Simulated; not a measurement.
# Honeycomb GaAs monolayer in a perpendicular field, part 2 of 2

Aim: how the honeycomb GaAs monolayer screens a field along its normal, and what the field does to its bands. A positive field points along +c.

Plane-wave DFT, PBE-D3(BJ), built-in PAW (set soft_1); PAW set soft_1.

So far. Step 2 (Relaxing the slab): The lattice constant a goes from 4.050 to 4.024 Å.

### Step 3. Atoms held, field 0

A sawtooth potential applies the field, turning back in the middle of the vacuum. With the dipole correction the typed value is the field outside the slab. The induced dipole is small, so the SCF threshold is tight.

The cell differs from the one that the last finished run ended in (c 32.180 → 18.588 Å).

The input, input.yaml:

```yaml
crystal:
  lattice:
    - [4.0241947673, 0.0, 0.0]
    - [-2.0120973837, 3.4850548983, 0.0]
    - [0.0, 0.0, 18.5877536299]
  atoms:
    - { symbol: As, position: [0.6666666667, 0.3333333333, 0.4841897617] }
    - { symbol: Ga, position: [0.3333333333, 0.6666666667, 0.5158102383] }
kpoints:
  mp_grid: { grid: [12, 12, 1] }
  band_path:
    path: [[0, 0, 0], [0.5, 0, 0], [0.33333333, 0.33333333, 0], [0, 0, 0]]
    npoints: 16
hamiltonian:
  xc: pbe
  dispersion: d3bj
  pseudopotentials: { kind: paw, paw: { folder: soft_1 } }
scf:
  occupations: { method: fermi_dirac, width: 0.02585 }
  convergence: { dr2_threshold: 1.0e-10 }
efield:
  axis: 3
  dipole_correction: true
  ramp_position: 0.97
  ramp_width: 0.06
  amplitude: 0
output:
  dos: { projected: true, e_range: [-6, 5] }
  write_potential: true
  write_density: true
  volumetric_format: npy
  elf: true
```

The run is started by

```sh
$ dft run input.yaml --threads 2 --pin off --max-ram 3072MiB --backend cpu --events-out ev --progress --plain --runs-dir out
```

Numbers of over 12 decimals in the logs are rounded to 6 here.

Log:

```text
[...]
Crystal: 2 atoms, lattice volume = 260.685 Å³
Basis set: ecut = 420 eV, 5115 PW (Γ)
Bands: 18, of which v1, the nominal top of the filled ones, is band 14 counted from 1 (13 counted from 0)
Symmetry: 6 space group operations
[...]
k-points: 19 of 144 (time reversal used)
[...]
SCF iter   1: F=—  HF=-8639.623395 eV  |F-HF|=—  |Δ(HF+E_count)|=         —  Δρ=1.66e-2  dr2=1.19e0  ethr=3.10e-3  p=-0.000 e·Å  D=-1.77e-8 V/Å  ΔV_dip=0.00 eV  dr2_dipole=4.19e-2  V_vac-E_F(+/−)=5.93/5.93 eV  ⟨swp⟩=6.8  Hψ=1963  notcnv=0
efield: sawtooth ramp at fractional position 0.9700 (set: `efield.ramp_position`, or a place that a band, a saddle search or an elastic batch's reference lends), width 0.0600; the density the first Hamiltonian is built on has a dipole p = -0.000 e·Å; the dipole correction subtracts the counter field D = -1.77e-8 V/Å, which shifts the + side's vacuum level by +0.00 eV against the − side's; the planar-averaged density in the ramp window peaks in size at 3.6e-6 e/Å³
[...]
SCF iter   2: F=—  HF=-8639.405153 eV  |F-HF|=—  |Δ(HF+E_count)|=   2.18e-1  Δρ=8.50e-3  dr2=3.78e-1  ethr=3.10e-3  p=0.128 e·Å  D=8.87e-2 V/Å  ΔV_dip=-1.65 eV  dr2_dipole=4.79e-2  V_vac-E_F(+/−)=4.12/5.76 eV  ⟨swp⟩=3.9  Hψ=804  notcnv=0
[...]
SCF iter  10: F=-8639.329753 eV  HF=-8639.329753 eV  |F-HF|=7.46e-11  |Δ(HF+E_count)|=  3.97e-10  Δρ=1.71e-7  dr2=9.14e-11  ethr=1.00e-12  p=0.060 e·Å  D=4.19e-2 V/Å  ΔV_dip=-0.78 eV  dr2_dipole=1.18e-12  V_vac-E_F(+/−)=4.17/4.95 eV  ⟨swp⟩=2.7  Hψ=1407  notcnv=0
the search or the solves at the SCF's close seem to have found levels that the self-consistency loop had missed (the run counts 1). By its estimate they hold under 1e-12 electrons; where the run keeps them, the occupations were computed again with them
SCF 1 converged in 10 iterations: F = -8639.329753 eV  dr2 = 9.14e-11
[...]
NSCF: frozen V_eff on 49 k-points
efield: sawtooth ramp at fractional position 0.9700 (kept from the solve that this one continues, or follows in the run), width 0.0600; the density the first Hamiltonian is built on has a dipole p = 0.060 e·Å; the dipole correction subtracts the counter field D = 4.19e-2 V/Å, which shifts the + side's vacuum level by -0.78 eV against the − side's; the planar-averaged density in the ramp window peaks in size at 3.6e-6 e/Å³
WARN: The output density's exchange-correlation potential varies sharply where the density is thin. Do not read a vacuum level from v_tot or v_xc, or from such a field of the output density. On a cell that repeats whose density bears no net charge and no dipole along the vacuum's axis use v_es (v_loc + v_h of the components); under efield.dipole_correction with no amplitude use v_es + v_field, which holds any externa [...]
SCF converged after 10 iterations
Free energy (F): -8639.329753 eV
[...]
Internal energy: -8639.329753 eV  (E = F + TS)
E sigma→0 (E₀):  -8639.329753 eV
Fermi energy:    -2.383028 eV
Dipole field:    D = 0.041851 V/Å  (p = 0.060292 e·Å, saw-weighted, corrected)
Work function:   Φ+ = 4.1692 eV   Φ− = 4.9470 eV
Levels:          The Fermi level and band energies are counted from a zero that moves with the ramp; work functions are not
[...]
--- Band table (eV; the first three rows and the last of 19) ---
  k-point 0: bands = [... 10 lower, -14.1346, -5.5056, -3.0937, -3.0937, -1.7768, 0.3863, 1.9648, 2.0644]
  k-point 1: bands = [... 10 lower, -14.0691, -5.5363, -3.8339, -3.2298, -1.0701, 0.4722, 1.9240, 2.0525]
  k-point 2: bands = [... 10 lower, -13.8768, -5.9261, -4.5028, -3.5550, -0.4324, 0.6089, 1.9973, 2.3155]
  k-point 18: bands = [... 10 lower, -12.4331, -8.9273, -6.1536, -3.0088, -1.1848, 2.4399, 3.5915, 4.1866]
```

Run time: 9.4 s. Hardware: 2 threads of Intel Xeon Platinum 8375C at 2.90GHz (Ice Lake), shared host; peak memory 0.53 GiB.

Numbers from this step:

```yaml
gap_on_the_k_mesh: 1.232 eV
dipole_along_the_normal: 0.06029 e·Å
gap_along_the_path: 1.232 eV
smallest_direct_gap_along_the_path: 1.317 eV
step_between_the_vacuum_levels: -0.7779 eV
ionisation_energy_upper_face: 4.795 eV
electron_affinity_upper_face: 3.563 eV
ionisation_energy_lower_face: 5.573 eV
gap_the_smaller_of_path_and_mesh: 1.232 eV
```

Running mean over a fixed 2.5 Å (it still follows the layers) of the planar mean; the ramp of the sawtooth is left out. Table of electron's electrostatic potential energy less the Fermi level by z:

```csv
z (Å),electron's electrostatic potential energy less the Fermi level (eV)
3.0,4.95
3.5,4.95
4.0,4.95
4.5,4.95
5.0,4.94
5.5,4.94
6.0,4.90
6.5,4.76
7.0,4.20
7.5,2.85
8.0,1.28
8.5,-0.0259
9.0,-0.953
9.5,-1.11
10.0,-0.0974
10.5,1.29
11.0,2.48
11.5,3.40
12.0,3.95
12.5,4.11
13.0,4.15
13.5,4.17
14.0,4.17
14.5,4.17
15.0,4.17
15.5,4.17
```

The density of states has structure finer than the step of the table below, so its rows give means over 0.25 eV, whole bins alone (the curve runs from -6 to 2.6 eV). Peaks (eV: height): -2.110: 6.49, -1.700: 2.55, -1.120: 2.67, 1.280: 2.81, 1.970: 2.17.

Table of density of states by energy, zero at the Fermi level of the run, which the smearing sets inside the gap; means over each step:

energy (eV), density of states (states/eV a cell) and a bar:
```
    -5.75       0.62 #######
    -5.50       0.48 ######
    -5.25       0.44 #####
    -5.00       0.39 #####
    -4.75       0.33 ####
    -4.50       0.31 ####
    -4.25       0.29 ###
    -4.00       0.28 ###
    -3.75       0.43 #####
    -3.50       0.85 ##########
    -3.25       1.00 ############
    -3.00       0.66 ########
    -2.75       0.70 ########
    -2.50       0.86 ##########
    -2.25       1.55 ##################
    -2.00       2.58 ##############################
    -1.75       1.74 ####################
    -1.50       1.93 #######################
    -1.25       1.98 #######################
    -1.00       1.84 #####################
    -0.75       0.98 ###########
    -0.50       0.00 
    -0.25       0.00 
     0.00       0.00 
     0.25       0.00 
     0.50       0.00 
     0.75       0.02 
     1.00       0.07 #
     1.25       1.52 ##################
     1.50       1.73 ####################
     1.75       1.35 ################
     2.00       1.83 #####################
     2.25       1.53 ##################
```

Projected DOS per atom over height of the atomic layer and energy from the Fermi level. Layers: As Ga from below.

Ten even steps from '_' (0.00 states/eV) to '@' (1.51 states/eV), each cell a mean:
```
..--
++++
--++
--##
____
____
____
____
--__
@@--
@@--
##--
##==
--..
--::
--::
....
..__
..__
....
....
::::
```
Columns: height of the atomic layer (Å) from 9 to 9.59; rows upwards: energy from the Fermi level (eV) from -5.96 to 2.59.

Electronic bands along the path, in eV, zero at the Fermi level of the run, which the smearing sets inside the gap:

```
  point  band 12  band 13  band 14  band 15  band 16  band 17  band 18
      Γ    -3.12    -0.71    -0.71     0.61     2.77     4.35     4.45
halfway    -4.50    -2.05    -1.54     1.96     2.90     4.63     5.12
      M    -6.52    -2.13    -1.14     1.15     2.10     5.73     6.53
halfway    -6.50    -3.12    -0.88     1.28     3.57     5.47     6.38
      K    -6.54    -3.77    -0.63     1.20     4.82     5.97     6.57
halfway    -4.87    -2.18    -1.86     2.35     3.71     4.19     5.13
      Γ    -3.12    -0.71    -0.71     0.61     2.77     4.35     4.45
```

The electronic bands as a text plot (rows in eV, shown from -6.5 to 4.4 only):

```
    4.2 |+++++++                                 ++++++++++++++++
    3.7 |                          ++              ++++
    3.3 |                         +                    +++
    2.8 |+++++++++++++           +                        +++++++
    2.3 |             +++++++ +++                  +++++++
    1.9 |    +++++++++       +                  +++       ++
    1.4 |   +         ++++++    ++++++++  ++++++            +
    1.0 | ++                ++++        ++                   +++
    0.5 |+                                                      +
    0.1 |
   -0.4 |
   -0.8 |******                 ***************             *****
   -1.3 |  *   ****     ********               ****      *** **
   -1.8 |   ***    ******                          ******   *
   -2.2 |      *****     *******                    ********
   -2.7 |                       **               ***
   -3.1 |******                   ***          **           *****
   -3.6 |      **                    **********          ***
   -4.0 |        **                                    **
   -4.5 |          *                                  *
   -4.9 |           *                               **
   -5.4 |            ***                         ***
   -5.9 |               *                       *
   -6.3 |                ***********************
         Γ                   M           K                      Γ
```

Valence density in the ca plane at fractional y = 0.333, with atoms of As within 0.2 Å of it. It is the smooth field of the valence electrons, not physical close to the nuclei.

Values in e/Å³, 5 rows by 16 columns, each cell a mean:
```
 0  0  0  0  0  0  0  1  0  0  0  0  0  0  0  0
 0  0  0  0  0  0  0 13  4  0  0  0  0  0  0  0
 0  0  0  0  0  0  0  1  1  0  0  0  0  0  0  0
 0  0  0  0  0  0  0  0  0  0  0  0  0  0  0  0
 0  0  0  0  0  0  0  0  0  0  0  0  0  0  0  0
```
Columns run along c (18.6 Å), rows up along a (4.0 Å). Atoms in or near the plane, at fractional coordinates: As at (0.48, 0.67).

ELF in the ca plane at fractional y = 0.333, with atoms of As within 0.2 Å of it. It is the smooth field of the valence electrons, not physical close to the nuclei.

Ten even steps from '0' (0.00) to '9' (0.84), each cell a mean:
```
00000000000000012578877765310000000000000000
00000000000000025899756775320000000000000000
00000000000000136998412676421000000000000000
00000000000000136899523675421000000000000000
00000000000000014789867775310000000000000000
00000000000000001356777764210000000000000000
00000000000000000012344443200000000000000000
00000000000000000001233343200000000000000000
00000000000000000124555553210000000000000000
```
Columns run along c (18.6 Å), rows up along a (4.0 Å). Atoms in or near the plane, at fractional coordinates: As at (0.48, 0.67).

Electrostatic potential energy in the ca plane at fractional y = 0.333, with atoms of As within 0.2 Å of it. With pseudopotentials it is smooth inside the atoms' cores, unlike the true potential.

Values in units of 1e0 eV, 5 rows by 16 columns, each cell a mean:
```
 2.2  2.2  2.3  2.3  2.4  2.4  1.2 -8.0 -5.6  1.6  2.0  2.0  2.0  2.0  2.1  2.1
 2.2  2.2  2.3  2.3  2.4  2.4 -0.4 -3.6 -6.3  1.6  2.1  2.0  2.0  2.0  2.1  2.1
 2.2  2.2  2.3  2.3  2.4  2.4  1.1 -8.1 -6.1  1.6  2.0  2.0  2.0  2.0  2.1  2.1
 2.2  2.2  2.3  2.3  2.4  2.4  1.9 -1.2 -2.7  0.9  1.8  1.9  2.0  2.0  2.1  2.1
 2.2  2.2  2.3  2.3  2.4  2.4  2.0 -0.9 -2.8  0.8  1.8  1.9  2.0  2.0  2.1  2.1
```
Columns run along c (18.6 Å; values clipped at the 3rd and 97th percentile), rows up along a (4.0 Å). Atoms in or near the plane, at fractional coordinates: As at (0.48, 0.67).

The gap is 1.23 eV, with the valence edge 4.79 eV and the conduction edge 3.56 eV under the upper vacuum level.

### Step 4. Single point, field 0.1 V/Å

input.yaml: that of step 3 with these lines changed.

```diff
@@ -23,7 +23,6 @@
   dipole_correction: true
-  ramp_position: 0.97
-  ramp_width: 0.06
-  amplitude: 0
+  ramp_position: 0.9193
+  ramp_width: 0.1614
+  amplitude: 0.1
 output:
-  dos: { projected: true, e_range: [-6, 5] }
   write_potential: true
@@ -31,2 +30 @@
   volumetric_format: npy
-  elf: true
```

Log:

```text
[...]
Crystal: 2 atoms, lattice volume = 260.685 Å³
Basis set: ecut = 420 eV, 5115 PW (Γ)
Bands: 18, of which v1, the nominal top of the filled ones, is band 14 counted from 1 (13 counted from 0)
Symmetry: 6 space group operations
[...]
k-points: 19 of 144 (time reversal used)
[...]
--- Band table (eV; the first three rows and the last of 19) ---
  k-point 0: bands = [... 10 lower, -14.1336, -5.5002, -3.0930, -3.0930, -1.7824, 0.4474, 1.9861, 2.0658]
  k-point 1: bands = [... 10 lower, -14.0681, -5.5307, -3.8349, -3.2291, -1.0738, 0.5325, 1.9128, 2.0936]
  k-point 2: bands = [... 10 lower, -13.8758, -5.9218, -4.5031, -3.5542, -0.4322, 0.6566, 2.0062, 2.3494]
  k-point 18: bands = [... 10 lower, -12.4316, -8.9263, -6.1529, -3.0107, -1.1728, 2.4540, 3.5855, 4.2294]
[key lines of the parts left out:]
SCF converged after 10 iterations
Free energy (F): -8639.337038 eV
Fermi energy:    -2.386694 eV
Dipole field:    D = 0.059278 V/Å  (p = 0.085398 e·Å, saw-weighted, corrected)
```

The job ended after 9.6 s (2 threads; peak memory 0.48 GiB; 19 s of CPU time).

The dipole is 0.0854 e·Å, 0.0251 e·Å from its value without field, and the gap 1.228 eV.

### Step 5. Single point, field -0.1 V/Å

input.yaml: that of step 4 with these lines changed.

```diff
@@ -25,3 +25,3 @@
   ramp_width: 0.1614
-  amplitude: 0.1
+  amplitude: -0.1
 output:
```

Log:

```text
[...]
Crystal: 2 atoms, lattice volume = 260.685 Å³
Basis set: ecut = 420 eV, 5115 PW (Γ)
Bands: 18, of which v1, the nominal top of the filled ones, is band 14 counted from 1 (13 counted from 0)
Symmetry: 6 space group operations
[...]
k-points: 19 of 144 (time reversal used)
[...]
--- Band table (eV; the first three rows and the last of 19) ---
  k-point 0: bands = [... 10 lower, -14.1370, -5.5126, -3.0958, -3.0958, -1.7729, 0.3069, 1.6799, 2.0617]
  k-point 1: bands = [... 10 lower, -14.0715, -5.5434, -3.8343, -3.2319, -1.0683, 0.3946, 1.7515, 1.9383]
  k-point 2: bands = [... 10 lower, -13.8793, -5.9318, -4.5040, -3.5571, -0.4351, 0.5490, 1.8631, 2.1643]
  k-point 18: bands = [... 10 lower, -12.4360, -8.9296, -6.1557, -3.0084, -1.1983, 2.4221, 3.5955, 4.1280]
[key lines of the parts left out:]
SCF converged after 11 iterations
Free energy (F): -8639.324980 eV
Fermi energy:    -2.380875 eV
Dipole field:    D = 0.024401 V/Å  (p = 0.035153 e·Å, saw-weighted, corrected)
```

Elapsed: 9.8 s, on 2 threads; peak memory 0.48 GiB.

The dipole is 0.0352 e·Å, -0.0251 e·Å from its value without field, and the gap 1.236 eV.

### Step 6. Response, atoms held

This step: plane-wave DFT, PBE-D3(BJ), built-in PAW (set soft_1); response to a field along the normal, atoms held; PAW set soft_1.

The dipoles give the slope, and the difference of two potentials shows where the field is screened.

This step gave:

| Item | Value |
| --- | --- |
| equivalent conductor thickness p/(ε₀AE) | 3.241 Å |
| distance between the outer atoms | 0.5878 Å |

The dipole of the cell by applied field:

```csv
applied field (V/Å),dipole of the cell (e·Å)
-0.1000,0.0352
0.0000,0.0603
0.1000,0.0854
```

Local field over the applied field, running mean. From the potentials at -0.1 and 0.1 V/Å; running mean over 2.5 Å. Local field over applied field against z:

```csv
z (Å),local field over applied field
4.5,0.998
5.0,0.994
5.5,0.982
6.0,0.951
6.5,0.880
7.0,0.749
7.5,0.573
8.0,0.396
8.5,0.235
9.0,0.115
9.5,0.102
10.0,0.200
10.5,0.351
11.0,0.527
11.5,0.712
12.0,0.856
12.5,0.937
13.0,0.975
13.5,0.991
14.0,0.997
14.5,0.999
```

Electrons, planar mean, per unit field. Induced electron density against z:

```
z (Å)  induced electron density (e/Å³ per V/Å)
 4.01                                   2.6e-6
 4.31                                   5.4e-6
 4.61                                   1.1e-5
 4.91                                   2.2e-5
 5.20                                   4.3e-5
 5.50                                   8.4e-5
 5.80                                   1.6e-4
 5.95                                   2.1e-4
 6.25                                   3.9e-4
 6.54                                   6.8e-4
 6.84                                  0.00115
 7.14                                  0.00186
 7.44                                  0.00276
 7.73                                  0.00358
 8.03                                  0.00369
 8.33                                  0.00246
 8.62                                   5.8e-4
 8.92                                  -4.0e-5
 9.22                                   2.5e-5
 9.37                                   3.5e-4
 9.67                                   6.4e-4
 9.96                                  -8.7e-4
10.26                                 -0.00286
10.56                                 -0.00380
10.86                                 -0.00354
11.15                                 -0.00272
11.45                                 -0.00185
11.75                                 -0.00117
12.04                                  -7.1e-4
12.34                                  -4.2e-4
12.64                                  -2.4e-4
12.79                                  -1.8e-4
13.09                                  -1.0e-4
13.38                                  -5.4e-5
13.68                                  -2.9e-5
13.98                                  -1.5e-5
14.28                                  -7.6e-6
14.57                                  -3.9e-6
```

The smaller of the gaps on the path and on the k-mesh, counted as 0 under 0.03 eV. The gap by applied field:

| applied field (V/Å) | gap (eV) |
| --- | --- |
| -0.1000 | 1.24 |
| 0.0000 | 1.23 |
| 0.1000 | 1.23 |

By hand: between -0.1 and 0.1 V/Å the dipole changes by 0.05025 e·Å, a slope of 0.2512 e·Å²/V. A perfect conductor of thickness t has p = ε₀AEt, so t = 180.95 × 0.2512 / 14.025 = 3.24 Å (e/ε₀ = 180.95 V·Å, A in Å²).

The induced dipole is that of a conductor 3.24 Å thick.

### Step 7. Outcome

| Property | Result |
| --- | --- |
| gap without field | 1.23 eV |
| ionisation energy, upper face | 4.79 eV |
| electron affinity, upper face | 3.56 eV |
| step between the vacuum levels | -0.778 eV |
| equivalent conductor thickness, atoms held | 3.24 Å |

The induced dipole equals that of a perfect conductor 3.24 Å thick, while the outer atoms lie 0.59 Å apart; an out-of-plane ε follows only once a thickness t is chosen, by 1 − 1/ε = 3.24 Å / t. The two faces differ: the vacuum level above lies 0.78 eV lower than the one below. The gap stays within 0.01 eV of 1.23 eV over the fields run, up to 0.1 V/Å in size. Semilocal functionals give gaps that are too small, and excitons are not included. Spin-orbit coupling is left out.

[Logs are printed without paths, hosts, clocks, repeated set-up lines and the standing remarks that a program may print on its own settings, such as how far it seeks lower states.]

[Hosts, paths, dates, database ids (printed as entryN), source tags and the programs' standing remarks are cut or masked in the printed files.]

[Maps of the electrostatic potential energy from the program leave out the sawtooth potential of an applied field or a dipole correction, so their vacuum need not be flat; planar profiles and work functions include it.]

[The density of states shown here was stored with 400 of the rows of the run's finer table, so its peaks can read low, often by over a quarter, or be missed, and its means over a window can be off by a tenth or more.]
